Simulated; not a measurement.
## Pd(111) + 4 layers Zn(0001) / 5.0 Å vacuum / Pd(111) under bias

Wanted: I(V), the biased transmission and the potential profile of Pd(111) + 4 layers Zn(0001) / 5.0 Å vacuum / Pd(111).

Main program and level: unnamed code; plane-wave DFT, PBE, PAW files; density and current solved under bias between two reservoirs (Landauer), atoms on ideal sites; PAW set soft_1.

## 1. The structure

The cell holds 26 atoms: 22 Pd and 4 Zn. Its edges and angles: a = 2.751 Å, b = 2.751 Å, c = 73.164 Å, α = 90.0°, β = 90.0°, γ = 120.0°. It derives from Pd and Zn. Regions: left lead, 15 atoms (11 Pd and 4 Zn); right lead, 11 atoms (11 Pd). Vacuum lies along c.

## 2. The bias sweep

The density is solved on a 8×8 mesh with one point along the slab's normal, since vacuum closes the cell; the transmission takes a finer 18×18 mesh, because tunnelling weighs small parts of the zone. The current is taken at 300 K, and the energy step of 0.036 eV resolves that Fermi function; the density is filled with the wider smearing of 0.1 eV, which the coarser mesh needs. The outer part of each lead acts as a reservoir. Both signs of the bias are run because the two electrodes differ.

input.yaml reads:

```yaml
crystal:
  lattice:
    - [2.7505039575, 0.0, 0.0]
    - [-1.3752519787, 2.3820063004, 0.0]
    - [0.0, 0.0, 73.1640838346]
  atoms:
    - { symbol: Pd, position: [0.0, 0.0, 0.0956753592] }
    - { symbol: Pd, position: [0.3333333333, 0.6666666667, 0.1263704347] }
    - { symbol: Pd, position: [0.6666666667, 0.3333333333, 0.1570655102] }
    - { symbol: Pd, position: [0.0, 0.0, 0.1877605857] }
    - { symbol: Pd, position: [0.3333333333, 0.6666666667, 0.2184556612] }
    - { symbol: Pd, position: [0.6666666667, 0.3333333333, 0.2491507367] }
    - { symbol: Pd, position: [0.0, 0.0, 0.2798458122] }
    - { symbol: Pd, position: [0.3333333333, 0.6666666667, 0.3105408877] }
    - { symbol: Pd, position: [0.6666666667, 0.3333333333, 0.3412359632] }
    - { symbol: Pd, position: [0.0, 0.0, 0.3719310387] }
    - { symbol: Pd, position: [0.3333333333, 0.6666666667, 0.4026261142] }
    - { symbol: Zn, position: [0.6666666667, 0.3333333333, 0.433839465] }
    - { symbol: Zn, position: [0.3333333333, 0.6666666667, 0.4655710912] }
    - { symbol: Zn, position: [0.6666666667, 0.3333333333, 0.4973027174] }
    - { symbol: Zn, position: [0.3333333333, 0.6666666667, 0.5290343436] }
    - { symbol: Pd, position: [0.3333333333, 0.6666666667, 0.5973738858] }
    - { symbol: Pd, position: [0.6666666667, 0.3333333333, 0.6280689613] }
    - { symbol: Pd, position: [0.0, 0.0, 0.6587640368] }
    - { symbol: Pd, position: [0.3333333333, 0.6666666667, 0.6894591123] }
    - { symbol: Pd, position: [0.6666666667, 0.3333333333, 0.7201541878] }
    - { symbol: Pd, position: [0.0, 0.0, 0.7508492633] }
    - { symbol: Pd, position: [0.3333333333, 0.6666666667, 0.7815443388] }
    - { symbol: Pd, position: [0.6666666667, 0.3333333333, 0.8122394143] }
    - { symbol: Pd, position: [0.0, 0.0, 0.8429344898] }
    - { symbol: Pd, position: [0.3333333333, 0.6666666667, 0.8736295653] }
    - { symbol: Pd, position: [0.6666666667, 0.3333333333, 0.9043246408] }
kpoints:
  mp_grid: { grid: [8, 8, 1] }
hamiltonian:
  xc: pbe
  pseudopotentials: { kind: paw, paw: { folder: soft_1 } }
scf:
  occupations: { method: fermi_dirac, width: 0.1 }
  max_iter: 80
output:
  current_voltage:
    leads: [[4, 5], [19, 20]]
    bias: [0.5, -0.5, 1.0, -1.0]
    kmesh: [18, 18]
    de: 0.036
    electrode_ends: [14, 15]
  write_potential: true
  write_density: true
  volumetric_format: npy
  elf: true
```

Launch:

```console
dft run input.yaml --threads 4 --pin off --max-ram 15360MiB --backend cpu --events-out ev --progress --plain --runs-dir out
```

Numbers of over 12 decimals in the logs are rounded to 6 here.

The log of the run:

```text
Engine: dft, aarch64-unknown-linux-gnu
Pseudopotentials: kind: paw
Pseudopotential: Pd, paw, valence charge 18, recommended cutoff 420 eV (normal), soft_1/Pd.paw
Pseudopotential: Zn, paw, valence charge 12, recommended cutoff 420 eV (normal), soft_1/Zn.paw
Functional definition: PBE
  parameter kappa = 0.804
  parameter beta = 0.066725
  exchange = pbe_x(kappa = kappa, mu = beta*pi^2/3)
  correlation = pbe_c(beta = beta)
Crystal: 26 atoms, lattice volume = 479.350 Å³
Basis set: ecut = 420 eV, 9383 PW (Γ)
Bands: 267, of which v1, the nominal top of the filled ones, is band 222 counted from 1 (221 counted from 0)
Symmetry: 6 space group operations
Space group: P3m1 (ITA 156), of the structure as read, at distance tolerance 7.8e-5 Å
k-points: 10 of 64 (time reversal used)
Non-local potential: Pd, projectors of the file, l = 0: 2, l = 1: 2, l = 2: 2, l = 3: 1
Non-local potential: Zn, projectors of the file, l = 0: 2, l = 1: 2, l = 2: 3, l = 3: 1
PAW form: soft (Blöchl's): semilocal exchange-correlation on the pseudo side does not see the compensation charge
PAW one-centre angular grid: Pd, 590 points (default); XC on 64 Gauss nodes
PAW one-centre angular grid: Zn, 590 points (default); XC on 64 Gauss nodes
Initial wavefunctions: pseudopotential atomic-orbital guess
Functional: x = pbe(κ = 0.804, μ = 0.219515), c = pbe(β = 0.066725)
SCF iter   1: F=—  HF=-166701.135102 eV  |F-HF|=—  |Δ(HF+E_count)|=         —  Δρ=1.38e-1  dr2=4.29e2  ethr=3.10e-3  ⟨swp⟩=6.2  Hψ=11087  notcnv=0  defer=73
preconditioner: auto → LDOS  [metal: Δε(μ)=0.008 eV  Ē_g=8.103 eV  σ=0.100 eV  W_gap=0.02  n_scr=140 (ndim 8)  ℏωp=27.8 eV  f_vac=0.187  D(μ)=48.36/eV (n_scr^D=572)  β→1.0]
SCF iter   2: F=—  HF=-166706.447717 eV  |F-HF|=—  |Δ(HF+E_count)|=    5.31e0  Δρ=1.55e-1  dr2=1.42e2  ethr=3.10e-3  ⟨swp⟩=3.0  Hψ=6864  notcnv=0  defer=197
SCF iter   3: F=—  HF=-166678.838011 eV  |F-HF|=—  |Δ(HF+E_count)|=    2.76e1  Δρ=1.30e-2  dr2=2.44e0  ethr=3.10e-3  ⟨swp⟩=2.1  Hψ=5612  notcnv=0  defer=254
SCF iter   4: F=—  HF=-166678.913843 eV  |F-HF|=—  |Δ(HF+E_count)|=   7.58e-2  Δρ=8.05e-3  dr2=4.80e-1  ethr=5.50e-4  ⟨swp⟩=2.5  Hψ=4652  notcnv=0  defer=236
SCF iter   5: F=—  HF=-166678.861337 eV  |F-HF|=—  |Δ(HF+E_count)|=   5.25e-2  Δρ=2.87e-3  dr2=2.48e-1  ethr=1.08e-4  ⟨swp⟩=2.0  Hψ=3975  notcnv=0  defer=236
SCF iter   6: F=—  HF=-166678.869509 eV  |F-HF|=—  |Δ(HF+E_count)|=   8.17e-3  Δρ=1.71e-3  dr2=5.75e-2  ethr=5.60e-5  ⟨swp⟩=1.7  Hψ=3425  notcnv=0  defer=236
SCF iter   7: F=—  HF=-166678.870557 eV  |F-HF|=—  |Δ(HF+E_count)|=   1.05e-3  Δρ=7.44e-4  dr2=2.39e-2  ethr=1.29e-5  ⟨swp⟩=1.6  Hψ=2492  notcnv=0  defer=236
SCF iter   8: F=—  HF=-166678.870526 eV  |F-HF|=—  |Δ(HF+E_count)|=   3.17e-5  Δρ=2.90e-4  dr2=1.92e-3  ethr=5.39e-6  ⟨swp⟩=1.8  Hψ=2726  notcnv=0  defer=236
SCF iter   9: F=—  HF=-166678.870443 eV  |F-HF|=—  |Δ(HF+E_count)|=   8.25e-5  Δρ=9.86e-5  dr2=6.44e-4  ethr=4.32e-7  ⟨swp⟩=2.0  Hψ=3692  notcnv=0  defer=236
SCF iter  10: F=—  HF=-166678.870433 eV  |F-HF|=—  |Δ(HF+E_count)|=   9.71e-6  Δρ=5.13e-5  dr2=1.07e-4  ethr=1.45e-7  ⟨swp⟩=1.2  Hψ=2438  notcnv=0  defer=236
SCF iter  11: F=—  HF=-166678.870438 eV  |F-HF|=—  |Δ(HF+E_count)|=   5.09e-6  Δρ=1.93e-5  dr2=6.28e-6  ethr=2.41e-8  ⟨swp⟩=1.3  Hψ=2674  notcnv=0  defer=236
SCF iter  12: F=—  HF=-166678.870316 eV  |F-HF|=—  |Δ(HF+E_count)|=   1.23e-4  Δρ=8.13e-6  dr2=8.07e-7  ethr=1.41e-9  ⟨swp⟩=2.3  Hψ=3695  notcnv=0  defer=236
SCF iter  13: F=—  HF=-166678.870316 eV  |F-HF|=—  |Δ(HF+E_count)|=   5.23e-8  Δρ=3.59e-6  dr2=1.86e-7  ethr=1.82e-10  ⟨swp⟩=2.0  Hψ=3733  notcnv=0  defer=236
SCF iter  14: F=-166678.870315 eV  HF=-166678.870316 eV  |F-HF|=4.46e-8  |Δ(HF+E_count)|=   8.50e-9  Δρ=1.85e-6  dr2=4.63e-8  ethr=2.25e-11  ⟨swp⟩=14.7  Hψ=10862  notcnv=0
SCF 1 converged in 14 iterations: F = -166678.870315 eV  dr2 = 4.63e-8
  greatest PAW one-centre occupation: 0.999 electrons in one spin orbital (limit 2), on the Pd atom at site 9 (counted from 0), in its partial waves of l = 0
bias +0 V, iteration  1: dr2 2.46e-1 eV, mean Fermi level 13.7083 eV
bias +0 V, iteration  2: dr2 6.91e-3 eV, mean Fermi level 13.7061 eV
bias +0 V, iteration  3: dr2 4.51e-3 eV, mean Fermi level 13.7094 eV
bias +0 V, iteration  4: dr2 4.04e-4 eV, mean Fermi level 13.7081 eV
bias +0 V, iteration  5: dr2 5.31e-5 eV, mean Fermi level 13.7083 eV
bias +0 V, iteration  6: dr2 7.16e-6 eV, mean Fermi level 13.7083 eV
bias +0 V, iteration  7: dr2 1.67e-6 eV, mean Fermi level 13.7083 eV
bias +0 V, iteration  8: dr2 4.09e-7 eV, mean Fermi level 13.7083 eV
bias +0 V, iteration  9: dr2 5.24e-8 eV, mean Fermi level 13.7083 eV
bias +0.5 V, iteration  1: dr2 3.05e3 eV, mean Fermi level 13.7523 eV
bias +0.5 V, iteration  2: dr2 9.05e2 eV, mean Fermi level 13.6938 eV
bias +0.5 V, iteration  3: dr2 5.07e-1 eV, mean Fermi level 13.6860 eV
bias +0.5 V, iteration  4: dr2 2.09e0 eV, mean Fermi level 13.6794 eV
bias +0.5 V, iteration  5: dr2 8.13e-2 eV, mean Fermi level 13.6779 eV
bias +0.5 V, iteration  6: dr2 5.80e-3 eV, mean Fermi level 13.6784 eV
bias +0.5 V, iteration  7: dr2 7.27e-4 eV, mean Fermi level 13.6782 eV
bias +0.5 V, iteration  8: dr2 3.56e-5 eV, mean Fermi level 13.6783 eV
bias +0.5 V, iteration  9: dr2 5.37e-5 eV, mean Fermi level 13.6783 eV
bias +0.5 V, iteration 10: dr2 1.27e-6 eV, mean Fermi level 13.6783 eV
bias +0.5 V, iteration 11: dr2 2.55e-7 eV, mean Fermi level 13.6783 eV
bias +0.5 V, iteration 12: dr2 2.18e-7 eV, mean Fermi level 13.6783 eV
bias +0.5 V, iteration 13: dr2 1.79e-8 eV, mean Fermi level 13.6783 eV
bias -0.5 V, iteration  1: dr2 6.24e-4 eV, mean Fermi level 13.7384 eV
bias -0.5 V, iteration  2: dr2 2.86e-4 eV, mean Fermi level 13.7386 eV
[...]
bias -1 V, iteration 10: dr2 6.14e-5 eV, mean Fermi level 13.7680 eV
bias -1 V, iteration 11: dr2 8.70e-6 eV, mean Fermi level 13.7680 eV
bias -1 V, iteration 12: dr2 2.38e-6 eV, mean Fermi level 13.7680 eV
bias -1 V, iteration 13: dr2 8.43e-7 eV, mean Fermi level 13.7680 eV
bias -1 V, iteration 14: dr2 4.91e-7 eV, mean Fermi level 13.7680 eV
bias -1 V, iteration 15: dr2 2.37e-7 eV, mean Fermi level 13.7680 eV
bias -1 V, iteration 16: dr2 1.39e-7 eV, mean Fermi level 13.7680 eV
bias -1 V, iteration 17: dr2 3.55e-8 eV, mean Fermi level 13.7680 eV
transmission: 171 of 1702 steps passed
transmission: 341 of 1702 steps passed
[...]
transmission: 1813 of 1813 steps passed
WARN: The output density's exchange-correlation potential varies sharply where the density is thin. Do not read a vacuum level from v_tot or v_xc, or from such a field of the output density. On a cell that repeats whose density bears no net charge and no dipole along the vacuum's axis use v_es (v_loc + v_h of the components); under efield.dipole_correction with no amplitude use v_es + v_field, which holds any externa [...]
SCF converged after 14 iterations
Free energy (F): -166678.870315 eV
Harris-Foulkes:  -166678.870316 eV  (|F-HF|=4.46e-8)
Internal energy: -166677.470106 eV  (E = F + TS)
E sigma→0 (E₀):  -166678.170210 eV
Entropy (-TS):   -1.400210 eV (-53.854 meV/atom)
Fermi energy:    13.704161 eV
--- Per-component energies (eV) ---
  E_band       = -5083.298283
  E_kinetic    = 10462.037940
  E_local      = -658755.557625  (includes V_loc(G=0)·N_el)
  E_nonlocal   = 11425.993044
  E_hartree    = 323449.500689
  E_xc         = -3361.667710
  E_vxc        = -4058.746268  (∫ρ·V_xc dr)
  E_paw        = -91423.964326  (= ΣΔE_a)
  E_vpaw       = -11056.104980  (= ΣTr[D̂ρ^β])
  E_aug_tail   = 0.004281  (compensation charges beyond the density's cutoff)
  E_ewald      = 241526.183601
  E_smearing   = -1.400210  (= −TS)
  E_closure    = 0.000000  (closes the sum)
  Σ components = -166678.870315   (vs F -166678.870315, Δ=0.00e0)
--- Band table (eV; the first three rows and the last of 10) ---
  k-point 0: bands = [... 218 lower, 12.7332, 12.8860, 12.8860, 12.9578, 12.9578, 13.0444, 13.1293, 13.1293, ... 41 higher]
  k-point 1: bands = [... 218 lower, 12.6425, 12.7218, 12.7580, 12.7725, 12.8979, 12.9176, 12.9797, 13.0633, ... 41 higher]
  k-point 2: bands = [... 218 lower, 12.8826, 12.9089, 12.9940, 13.0323, 13.1240, 13.1758, 13.1888, 13.2412, ... 41 higher]
  k-point 9: bands = [... 218 lower, 13.6471, 13.6570, 13.6833, 13.9204, 15.4667, 15.5883, 16.0585, 17.1171, ... 41 higher]
--- Current–voltage curve ---
  leads      : [4, 5] from 7.00 to 29.46 and [19, 20] from 43.71 to 66.16 Å, reservoirs outside 21.29 and 51.87
  electrodes : end at 38.71 and 43.71 Å
  density    : 300 bands, filled at a thermal energy of 1.000e-1 eV; current at 300 K
  bias (V)   current (A)   every other point   every other energy   edges, levels   drop (V)   electrons moved   misfit (meV)   iterations
        +0      0.0000e0            0.0000e0             0.0000e0        0.0000e0     +0.000            0.00e0           31.8   9
      +0.5     8.6884e-7           8.6973e-7            8.6917e-7      3.0516e-10     +0.496           7.46e-3           32.0   13
      -0.5    -9.7075e-7          -1.0081e-6           -9.7052e-7      2.3250e-10     -0.496          -7.45e-3           32.1   7
        +1     1.9706e-6           1.9231e-6            1.9723e-6       6.3032e-9     +0.992           1.47e-2           32.1   16
        -1    -2.1391e-6          -2.1367e-6           -2.1390e-6       1.7457e-9     -0.991          -1.48e-2           32.4   17
  At 0 V the conductance is 1.6729e-6 S, 2.5534e13 S/m².
```

The job ended after 21 min (4 threads of Arm Neoverse V1, shared host; peak memory 3.8 GiB).

The column dr2 measures how far the density is from self-consistency, as an energy; F and HF (Harris–Foulkes) agree once it is small.

This step gave:

```
free energy                               : -166678.8703 eV
energy at zero smearing                   : -166678.1702 eV
Fermi energy                              : 13.70 eV
conductance at 0 V                        : 2.55e13 S/m²
conductance at 0 V per cell               : 0.02159 G₀
current at 0.5 V                          : 8.69e-7 A
voltage drop at 0.5 V                     : 0.4962 V
current at -0.5 V                         : -9.71e-7 A
voltage drop at -0.5 V                    : -0.4962 V
current at 1 V                            : 1.97e-6 A
voltage drop at 1 V                       : 0.9915 V
current at -1 V                           : -2.14e-6 A
voltage drop at -1 V                      : -0.9914 V
cell area                                 : 6.552 Å²
I/V at the lowest positive bias, per cell : 0.02243 G₀
```

Cell area 6.552 Å². The current through one cell, I by bias:

```csv
bias (V),"current through one cell, I (μA)"
-1.000,-2.14
-0.500,-0.971
0.000,0
0.500,0.869
1.000,1.97
```

Curves for up to five of the biases; the window between the two Fermi levels is ±V/2. Transmission per spin, zone mean against energy, zero at the mean Fermi level; read off at these points:

```csv
energy (eV),0 V,0.5 V,-0.5 V,1 V,-1 V
-0.792,-,-,-,0.0344,0.0253
-0.720,-,-,-,0.0275,0.0271
-0.648,-,-,-,0.0313,0.0237
-0.540,-,0.0333,0.0303,0.0256,0.0348
-0.468,-,0.0309,0.0324,0.0217,0.0271
-0.396,-,0.0343,0.0248,0.0209,0.0253
-0.324,-,0.0246,0.0223,0.0382,0.0255
-0.252,0.0291,0.0232,0.0253,0.0226,0.0264
-0.216,0.0321,0.0223,0.0261,0.0237,0.0242
-0.144,0.0236,0.0219,0.0260,0.0243,0.0229
-0.072,0.0218,0.0218,0.0253,0.0223,0.0245
0.000,0.0214,0.0221,0.0242,0.0231,0.0292
0.072,0.0224,0.0234,0.0237,0.0245,0.0284
0.144,0.0222,0.0220,0.0231,0.0261,0.0287
0.252,0.0228,0.0233,0.0232,0.0293,0.0296
0.324,-,0.0240,0.0237,0.0340,0.0285
0.396,-,0.0250,0.0249,0.0260,0.0276
0.468,-,0.0262,0.0259,0.0267,0.0289
0.540,-,0.0274,0.0272,0.0276,0.0290
0.648,-,-,-,0.0293,0.0310
0.720,-,-,-,0.0308,0.0328
0.792,-,-,-,0.0324,0.0352
```

Open channels of the leads at 0 V, zone mean against energy, zero at the Fermi level:

```csv
energy (eV),channels left,channels right
-0.288,1.98,1.98
-0.252,2.07,2.13
-0.216,2.02,2.02
-0.180,2,1.94
-0.144,1.87,1.83
-0.108,1.83,1.85
-0.072,1.63,1.59
-0.036,1.43,1.43
0.000,1.30,1.30
0.036,1.02,1.02
0.072,1.00,1.04
0.108,0.910,0.910
0.144,0.910,0.910
0.180,0.929,0.781
0.216,0.651,0.651
0.252,0.642,0.605
0.288,0.485,0.485
```

Table of Hartree potential energy less that at 0 V, planar mean by z:

```csv
z (Å),0.5 V (eV),-0.5 V (eV),1 V (eV),-1 V (eV)
0.0,-0.0335,0.0270,-0.0635,0.0581
2.5,0.0817,-0.0881,0.165,-0.170
5.0,0.194,-0.196,0.387,-0.389
7.5,0.219,-0.219,0.438,-0.440
10.0,0.220,-0.219,0.439,-0.440
12.5,0.219,-0.219,0.438,-0.438
15.0,0.219,-0.218,0.436,-0.437
17.5,0.218,-0.218,0.435,-0.437
20.0,0.218,-0.218,0.434,-0.437
22.5,0.219,-0.218,0.436,-0.438
25.0,0.219,-0.219,0.437,-0.439
27.5,0.219,-0.218,0.436,-0.438
30.0,0.216,-0.216,0.430,-0.432
32.5,0.217,-0.216,0.432,-0.431
35.0,0.214,-0.214,0.427,-0.427
37.5,0.217,-0.217,0.433,-0.433
40.0,0.169,-0.162,0.340,-0.317
42.5,-0.259,0.263,-0.508,0.524
45.0,-0.275,0.275,-0.548,0.548
47.5,-0.278,0.278,-0.556,0.554
50.0,-0.278,0.279,-0.557,0.555
52.5,-0.279,0.279,-0.559,0.557
55.0,-0.280,0.280,-0.560,0.558
57.5,-0.279,0.280,-0.560,0.558
60.0,-0.279,0.280,-0.560,0.559
62.5,-0.279,0.280,-0.560,0.559
65.0,-0.280,0.280,-0.561,0.559
67.5,-0.274,0.275,-0.549,0.549
70.0,-0.179,0.173,-0.352,0.348
72.5,-0.0641,0.0576,-0.124,0.119
```

ELF in the ca plane at fractional y = 0.667, with atoms of Pd and Zn within 0.2 Å of it. It is the smooth field of the valence electrons, not physical close to the nuclei.

Ten even steps from '0' (0.00) to '9' (0.43), each cell a mean:
```
44444798644688744444445433446665566543344566
44444798644689744444445433346665566543344566
87544677544577544678655444456543445644445544
99854454444444445999975555566421134666566532
57954444333444546965885677875310014688887430
57954444433444446965885677875310014688987430
89854444433444445998975655676421134676676432
88544566544566544688755444456543345654445544
```
Columns run along c (16.0 Å, from fractional 0.31 to 0.53 of the cell), rows up along a (2.8 Å). Atoms in or near the plane, at fractional coordinates: Pd at (0.31, 0.33), Pd at (0.40, 0.33), Zn at (0.47, 0.33).

Electrostatic potential energy in the ca plane at fractional y = 0.667, with atoms of Pd and Zn within 0.2 Å of it. With pseudopotentials it is smooth inside the atoms' cores, unlike the true potential.

Values in eV, 5 rows by 16 columns, each cell a mean:
```
 14  14  10  -3  14  13  16  18  18  17  13  15  -2   4   4  -2
  6   6  12   5  13   1  13  18  18  16  -1  11   5   9   9   5
-24 -22  14  14   8 -39  -1  17  18   8 -39  -3  14  15  15  14
-30 -28  14  15   7 -46  -5  17  18   6 -45  -6  15  16  16  15
 -3  -1  13  10  12 -11   9  18  18  14 -13   8   9  12  11   9
```
Columns run along c (16.0 Å, from fractional 0.45 to 0.67 of the cell; values clipped at the 3rd and 97th percentile), rows up along a (2.8 Å). Atoms in or near the plane, at fractional coordinates: Zn at (0.47, 0.33), Zn at (0.53, 0.33), Pd at (0.60, 0.33).

Valence density in the ca plane at fractional y = 0.667, with atoms of Pd and Zn within 0.2 Å of it. It is the smooth field of the valence electrons, not physical close to the nuclei.

Ten steps, logarithmic in the rise over the least value, from '0' (0 e/Å³) to '9' (23 e/Å³), each cell a mean:
```
11001344211344310011100012100000000012210000
11001344211244210011100022100000000012210000
43211233100233211234310011100012210001110001
76410111000011101467520000000135520000000014
98620000000000002688741000000269941000000037
98620000000000002688741000000269941000000037
76410111000011102577630000000146621000000014
43211222100233211244310011100012210001110001
```
Columns run along c (16.0 Å, from fractional 0.31 to 0.53 of the cell), rows up along a (2.8 Å). Atoms in or near the plane, at fractional coordinates: Pd at (0.31, 0.33), Pd at (0.40, 0.33), Zn at (0.47, 0.33).

The biased cycles converged, and the potential of a lead differs from one period to the next by at most 32 meV, within some hundredths of an eV as wanted.

By hand: at 1 V the transmission averages 0.0255 per spin between −V/2 and V/2, so I ≈ G0 T V = 7.748×10⁻⁵ S × 0.0255 × 1 V = 2.0e-6 A, against 2.0e-6 A from the program's sum.

## 3. Slope of the curve

This step: plane-wave DFT, PBE, PAW files; density and current solved under bias between two reservoirs (Landauer), differences of the sweep; PAW set soft_1.

The dI/dV by differences by bias:

```csv
bias (V),dI/dV by differences (G0 a cell)
-0.750,0.0302
-0.250,0.0251
0.250,0.0224
0.750,0.0284
```

Rectification, by row:

```csv
|V| (V),I(+V) / |I(-V)|
0.5,0.895
1,0.9212
```

## 4. Results

```json
{
  "conductance at 0 V": "2.6e13 S/m²",
  "current density at -1 V": "-3.26e13 A/m²",
  "current density at -0.5 V": "-1.48e13 A/m²",
  "current density at 0.5 V": "1.33e13 A/m²",
  "current density at 1 V": "3.01e13 A/m²",
  "voltage drop at 1 V": "0.992 V"
}
```

**Reading.** The junction passes 3.0e13 A/m² at 1 V and has a conductance of 2.6e13 S/m² at 0 V. With 0.022 G0 per surface cell the junction is in the tunnelling regime. 99.2 % of the bias falls between the cuts in the two leads at 1 V, the rest at the reservoirs. From 0.5 to 1 V in size, I/V changes by a factor of 1.1 on the positive branch (near linear) and 1.1 on the negative one (near linear). At ±1 V the two directions differ by 8.6 % (11 % on the half mesh), too little to show a rectification. On every other k-point the current differs by up to 3.8 % (at -0.5 V), a sign, though no proof, that the mesh serves. Zn(0001) is stretched by 3.2 % in plane to fit Pd(111), at its own atomic volume.

[Logs are printed without paths, hosts, clocks, repeated set-up lines and the standing remarks that a program may print on its own settings, such as how far it seeks lower states.]

[Hosts, paths, dates, database ids (printed as entryN), source tags and the programs' standing remarks are cut or masked in the printed files.]
